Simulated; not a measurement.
# A thicker film of BN (10-10) from two thinner ones

In a field along its normal an insulating film takes a dipole p. Written as a length, p/(ε₀AE), it should grow by 1 − 1/ε for each ångström added.

Set-up. Plane waves with PAW datasets (the program's set soft_2), PBEsol; wurtzite films relaxed at a bulk in-plane lattice constant near the measured one, then held in weak fields of both signs with a dipole correction (A is the cell's area, E the outer field).

| run | distance between the outer atoms (Å) | p/(ε₀AE) (Å) |
| --- | --- | --- |
| 3 units | 5.001 | 5.950 |
| 4 units | 7.196 | 7.640 |
| 6 units | 11.596 | ? |

Q: Estimate the withheld value from the rows shown.

Two rows fix a line: slope = (7.640 − 5.950) / (7.196 − 5.001) = 0.7699, intercept 2.0998. That slope means ε = 1/(1 − 0.7699) = 4.35. At 11.596 it gives 0.7699 × 11.596 + 2.0998 = 11.028 Å, beyond the rows fitted. Rounding of the rows alone allows about ±0.004 Å there; two rows can't show whether the line holds.

The run itself gives 11.068 Å: a miss of +0.040 Å, or 0.4 % of the value. The length is met to within 1 %, though ε is more sensitive than the length: the two thickest films give ε = 4.53.

**Limits.** This is the electronic response alone. A unit is one step of the cut along the normal (a plane, a pair of planes or a cell), and the layers relax along it, away from their bulk spacing where the functional's lattice constant differs from the one held.

Measured cost of this study's runs, whether or not they are used above (PBEsol, BN, k-mesh 10×6×1, cutoff 420 eV), all on 4 threads of Intel Xeon 6975P-C (Granite Rapids), shared host:

| run | atoms | runs | wall time |
| --- | --- | --- | --- |
| relaxation of atoms | 12 | 3 | 11 to 18 s each |
| SCF | 12 | 3 | 4 to 4.8 s each |
| relaxation of atoms | 16 | 1 | 30 s |
| SCF | 16 | 3 | 6.7 to 7.8 s each |
| relaxation of atoms | 24 | 3 | 30 to 55 s each |
| SCF and DOS | 24 | 1 | 14 s |
| SCF | 24 | 2 | 16 s each |
